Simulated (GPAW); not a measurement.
# 1T-SiSe2 monolayer: dipole along the normal against field, fitted and tested on a withheld row

System: 1T-SiSe2 monolayer, 2 Se and 1 Si in the cell. Cell as run: a = 3.511, b = 3.511, c = 18.877 Å, angles 90.0, 90.0, 120.0°, 3 atoms. From the study “Screening of a field by 1T-SiSe2 monolayer”.

Method: GPAW, PAW setups; layer in a repeated cell with vacuum, relaxation of atoms and in-plane cell; induced dipole against applied field (GPAW 26.7.0). Settings shared by all rows: cutoff 400 eV. The levels nearest the Fermi level on the mesh lie 0.566 eV apart, so the slab is gapped there: the smearing puts the Fermi level inside the gap, and from either face the ionisation energy is the work function plus 0.29 eV. Both are Kohn-Sham levels on the mesh, and semilocal gaps are too small, so the affinity tends to come out too large and the ionisation energy too small. The layer's cell and atoms come from the relaxation; spin-orbit coupling and temperature are left out.

Results; the value marked ? is withheld:

```
field (V/Å)  dipole along the normal (e·Å)
       -0.2                        -0.0601
       -0.1                              ?
      -0.05                        -0.0150
          0                         0.0000
       0.05                         0.0150
        0.1                         0.0301
        0.2                         0.0601
        0.3                         0.0902
```

Fit the rows given and predict the dipole along the normal at field = -0.1 V/Å.

**Law.** In a weak field the induced dipole is proportional to the field, so the points should lie on a straight line whose intercept is the permanent dipole. In symbols, p = c0 + c1 F, with dipole along the normal in e·Å.

**Fit.** Least squares on 7 rows: the means are 0.0571429 for F and 0.0171857 for the value; the sums about the means are Sxx = 0.162143 and Sxy = 0.0487357. So c1 = Sxy/Sxx = 0.300573 and c0 = 0.0171857 − c1 × 0.0571429 = 1.0132e-5.

```csv
field (V/Å),computed,fit,computed − fit
-0.2,-0.0601,-0.06010,0.00000
-0.05,-0.0150,-0.01502,0.00002
0,0.0000,0.00001,-0.00001
0.05,0.0150,0.01504,-0.00004
0.1,0.0301,0.03007,0.00003
0.2,0.0601,0.06012,-0.00002
0.3,0.0902,0.09018,0.00002
```

The slope, 0.301 e Å²/V, is the response of the cell; times 14.40 eV Å it is a polarisability volume α of 4.33 Å³. Over the cell's area of 10.67 Å², 4πα/A = 5.1 Å, which in a slab model is d (1 − 1/ε).

**Prediction.** At field = -0.1 V/Å the law predicts -0.03005 e·Å. The computed value is -0.0301 e·Å, within one unit of its last digit of the prediction. The row lies between fitted rows, so this is an interpolation. The miss is of the size of the rounding of the printed values.

Measured cost of this study's runs, whether or not they are used above (GPAW, whole script, PBE, SiSe2, 3 atoms, k-mesh 9×9, cutoff 400 eV): 8 runs, 12 to 50 s each, on 1 thread of Intel Xeon Platinum 8488C (Sapphire Rapids), shared host.

[Logs are printed without paths, hosts, clocks, repeated set-up lines and the standing remarks that a program may print on its own settings, such as how far it seeks lower states.]

[Hosts, paths, dates, database ids (printed as entryN), source tags and the programs' standing remarks are cut or masked in the printed files.]
